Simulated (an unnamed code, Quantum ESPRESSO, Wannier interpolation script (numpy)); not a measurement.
# Berry curvature and Hall response of free-standing square Ni monolayer, spacing 2.629 A, part 3 of 3

How large a transverse current does the Berry curvature of free-standing square Ni monolayer, spacing 2.629 A drive, and how does it follow the filling?

unnamed code; PBE, plane waves, spinors with spin–orbit coupling; Wannier interpolation.

So far, Hall conductivity along the spin axis (e²/h): step 5 (the same on the program's own minimised functions) 0.742.

## (6) A changed input

Level of this step: Wannier interpolation of PBE plane-wave DFT on spinors with spin-orbit coupling, norm-conserving fully relativistic potentials; rigid bands, intrinsic parts; majority spin along the axis (Wannier interpolation script (numpy)).

One choice of the model is changed to see whether the results hang on it: a long subspace iteration.

berry.in

```
seed = w
model = projections
fermi_energy = -2.31593
temperature = 200
threads = 2
electrons = 10
moments = -0.000 -0.000 0.988
meshes = 60 60 1  135 135 1
reduce_mesh = true
outer_window = -6.74 35.18
frozen_window = -6.74 0.68
spread_steps = 150
start = atomic
broadening = 0.2
subspace_iterations = 120
bands_file = bands.tsv
path = 0 0 0  0 0.5 0  0.5 0.5 0  0 0 0
check_window = 1.5
```

On the command line:

```
python berry.py berry.in
```

What it wrote:

```text
Wannier interpolation of Berry-phase quantities

 bands 118, functions 18, k-points 25 (5 5 1), neighbours 6
 states in the outer window: 100 to 109; frozen: 10 to 14
 subspace: Omega_I = 12.4642 A^2 after 46 iterations; least singular value of the projections 1.46e-01; spread descent 150 steps; share on the trial orbitals 0.9590
 total spread 15.7668 A^2
   n      centre (A)                     spread (A^2)
   1    0.0059   -0.0126    7.7961     1.3069
   2    0.0129    0.0129    6.1921     1.3224
   3    0.0083   -0.0129    6.2035     1.3151
   4    0.0137    0.0174    7.8091     1.3163
   5    0.3905    0.3838    7.0012     0.9731
   6    0.3842   -0.4038    7.0005     0.9753
[...]
sums are averaged over 16 operations of the point group (8 with time reversal)
 Fermi level of the model for 10 electrons at 200 K: -2.3183 eV (-2 meV from the typed one)

 bands on the path within 1.5 eV of the Fermi level: miss against the run's own, r.m.s. 8.7 meV, largest 58 meV (686 levels)
 model ready after 5 s

 anomalous Hall conductivity at the Fermi level (S/cm)
   mesh            T = 0: yz          zx          xy    |  T: yz          zx          xy       seconds   points summed
   60   60    1          0.0         0.0       212.7  |         0.0         0.0       214.2       0.9      3600
  135  135    1          0.0         0.0       212.8  |         0.0         0.0       206.0       0.6      2625
 mesh 60 60 1: spin Hall z:xy x:yz y:zx      92.3       0.7       2.6; orbital      76.7     -95.8    -314.9; Nernst   0.000   0.000   0.066
 mesh 135 135 1: spin Hall z:xy x:yz y:zx      92.5       0.7       2.6; orbital      74.8     -95.9    -314.3; Nernst   0.000   0.000   0.243
 largest part removed by the averaging on the shifted mesh 60 60 1 (noise of model and mesh): ahc 0, shc 2, ohc 12

 at the Fermi level, T = 200 K: states below 10.002, density of states 2.976 /eV a cell
 anomalous Nernst conductivity yz zx xy (A/(m K)):     0.000     0.000     0.243
 plasma energies xx yy zz (eV):    3.262    3.262    0.000
 spin moment of the model (muB):    0.000    0.000    0.984
 orbital moment about the atoms (muB):   0.0000   0.0000   0.1492
 spin Hall conductivity ((hbar/e) S/cm); rows current, columns field
   x         0.0        0.0        0.0
             0.0        0.0        0.7
             0.0       -2.6        0.0
   y         0.0        0.0       -0.7
             0.0        0.0        0.0
             2.6        0.0        0.0
   z         0.0       92.5        0.0
           -92.5        0.0        0.0
             0.0        0.0        0.0
 orbital (atom-centred) Hall conductivity ((hbar/e) S/cm); rows current, columns field
   x         0.0        0.0        0.0
             0.0        0.0      -95.9
             0.0      314.3        0.0
   y         0.0        0.0       95.9
             0.0        0.0        0.0
          -314.3        0.0        0.0
   z         0.0       74.8        0.0
           -74.8        0.0        0.0
             0.0        0.0        0.0
[...]
done after 6 s
```

The job ended after 6.5 s (2 threads of Arm Neoverse V2, shared host; peak memory 0.21 GiB; 8.1 s of CPU time).

This step gave:

* gauge-invariant spread: 12.46 Å²
* miss along the path near the Fermi energy, r.m.s.: 0.008702 eV
* miss along the path near the Fermi energy, largest: 0.05825 eV
* total spread: 15.77 Å²

On the same mesh the Hall value goes from 0.767 to 0.744 e²/h, a change of 2.9 %, so on this mesh it hardly hangs on this choice. The Nernst value goes from 0.075 to 0.34 nA/K.

## (7) A changed input

The frozen window is ended under the Fermi energy on purpose, to show what it protects.

Changes to berry.in since step 6:

```diff
@@ -10,3 +10,3 @@
 outer_window = -6.74 35.18
-frozen_window = -6.74 0.68
+subspace_iterations = 15
 spread_steps = 150
@@ -14,3 +14,3 @@
 broadening = 0.2
-subspace_iterations = 120
+frozen_window = -6.74 -2.82
 bands_file = bands.tsv
```

On the command line:

```
python berry.py berry.in
```

What it wrote:

```text
Wannier interpolation of Berry-phase quantities

 bands 118, functions 18, k-points 25 (5 5 1), neighbours 6
 states in the outer window: 100 to 109; frozen: 7 to 9
 subspace: Omega_I = 10.8047 A^2 after 15 iterations; least singular value of the projections 1.46e-01; spread descent 150 steps; share on the trial orbitals 0.9423
 total spread 14.0829 A^2
   n      centre (A)                     spread (A^2)
   1   -0.0874    0.0699    7.7481     0.9508
   2   -0.0233   -0.0228    6.2472     0.9335
   3   -0.0871    0.0695    6.2512     0.9513
   4   -0.0232   -0.0227    7.7531     0.9336
   5    0.4977    0.2727    7.0003     0.9594
   6    0.4127   -0.3920    6.9999     0.9435
[...]
sums are averaged over 16 operations of the point group (8 with time reversal)
 Fermi level of the model for 10 electrons at 200 K: -2.2443 eV (+72 meV from the typed one)

 bands on the path within 1.5 eV of the Fermi level: miss against the run's own, r.m.s. 128.1 meV, largest 1260 meV (661 levels)
 model ready after 3 s

 anomalous Hall conductivity at the Fermi level (S/cm)
   mesh            T = 0: yz          zx          xy    |  T: yz          zx          xy       seconds   points summed
   60   60    1          0.0         0.0       226.4  |         0.0         0.0       228.5       0.9      3600
  135  135    1          0.0         0.0       229.2  |         0.0         0.0       229.7       0.6      2625
 mesh 60 60 1: spin Hall z:xy x:yz y:zx      95.9       0.9       4.7; orbital      75.4    -130.0    -279.0; Nernst   0.000   0.000   0.194
 mesh 135 135 1: spin Hall z:xy x:yz y:zx      96.6       0.9       4.5; orbital      72.3    -130.0    -278.9; Nernst   0.000   0.000   0.131
 largest part removed by the averaging on the shifted mesh 60 60 1 (noise of model and mesh): ahc 0, shc 3, ohc 8

 at the Fermi level, T = 200 K: states below 9.998, density of states 3.096 /eV a cell
 anomalous Nernst conductivity yz zx xy (A/(m K)):     0.000     0.000     0.131
 plasma energies xx yy zz (eV):    3.256    3.256    0.000
 spin moment of the model (muB):    0.000    0.000    0.947
 orbital moment about the atoms (muB):   0.0000   0.0000   0.1483
 spin Hall conductivity ((hbar/e) S/cm); rows current, columns field
   x         0.0        0.0        0.0
             0.0        0.0        0.9
             0.0       -4.5        0.0
   y         0.0        0.0       -0.9
             0.0        0.0        0.0
             4.5        0.0        0.0
   z         0.0       96.6        0.0
           -96.6        0.0        0.0
             0.0        0.0        0.0
 orbital (atom-centred) Hall conductivity ((hbar/e) S/cm); rows current, columns field
   x         0.0        0.0        0.0
             0.0        0.0     -130.0
             0.0      278.9        0.0
   y         0.0        0.0      130.0
             0.0        0.0        0.0
          -278.9        0.0        0.0
   z         0.0       72.3        0.0
           -72.3        0.0        0.0
             0.0        0.0        0.0
[...]
done after 4 s
```

Elapsed: 4.5 s, on 2 threads; peak memory 0.21 GiB.

This step gave:

```yaml
gauge_invariant_spread: 10.80 Å²
miss_along_the_path_near_the_fermi_energy_r_m_s: 0.1281 eV
miss_along_the_path_near_the_fermi_energy_largest: 1.260 eV
total_spread: 14.08 Å²
```

The miss along the path goes from 8.1 to 128 meV r.m.s. This model isn't held to the run's states at the Fermi energy, so its sums don't count.

## (8) Size in conductance quanta

The log gives 211.9 S/cm for a cell 14.00 Å high. A sheet's conductance is that value times the height: 211.9 S/cm × 14.00×10⁻⁸ cm = 2.967×10⁻⁵ S. One quantum is e²/h = 3.874×10⁻⁵ S, so the sheet carries 0.766 e²/h, whatever the vacuum.

## (9) What came out

```
state                                                     : ferromagnetic
anomalous Hall conductivity at 200 K, σ_xy                : 0.766 e²/h
anomalous Nernst conductivity at 200 K                    : 0.081 nA/K, in doubt
spin Hall conductivity z:xy (spin:current,field) at 200 K : 0.331 (hbar/e) e²/h
Wannier functions                                         : 18, miss along the path 8.1 meV r.m.s. near the Fermi energy
```

What this shows: At 200 K the intrinsic Hall conductivity of the sheet is 0.766 e²/h. The spin Hall conductivity z:xy is 0.331 (hbar/e) e²/h. Two sets of Wannier functions give Hall values 3.3 % apart on the same mesh. In doubt: the Nernst value (on a common mesh another Wannier model of this state gives 0.341 against 0.0755 for one component). A shift of the Fermi energy by ±0.1 eV moves the largest component between 0.766 and 1.06 e²/h. Leaving out the off-diagonal position elements (the tight-binding limit) moves the Hall vector by 0.84 %. The curvature on the map reaches about 58 Å². In the results only the spin Hall component with the spin along the moments is given; where spin–orbit splittings are small, it also hangs on the damping of close pairs (0.02 eV here). Only the intrinsic part is computed; wherever there are carriers, scattering adds side-jump and skew parts of either sign. The typed magnetic state was kept; it was not shown to be the lowest, and a real sample may order otherwise. The atoms were not relaxed.

[Logs and program files are shortened in this print: banners, set-up blocks, solver, clock and traceback lines can be left out without a mark of their own.]

[Logs are printed without paths, hosts, clocks, repeated set-up lines and the standing remarks that a program may print on its own settings, such as how far it seeks lower states.]

[Hosts, paths, dates, database ids (printed as entryN), source tags and the programs' standing remarks are cut or masked in the printed files.]

[Where a cell is said to come from a database of computed structures, the database is the Materials Project.]

[Lattice constants of own cells that a recipe calls measured were typed without a cited source.]

[This study's Quantum ESPRESSO runs used version 7.5.]
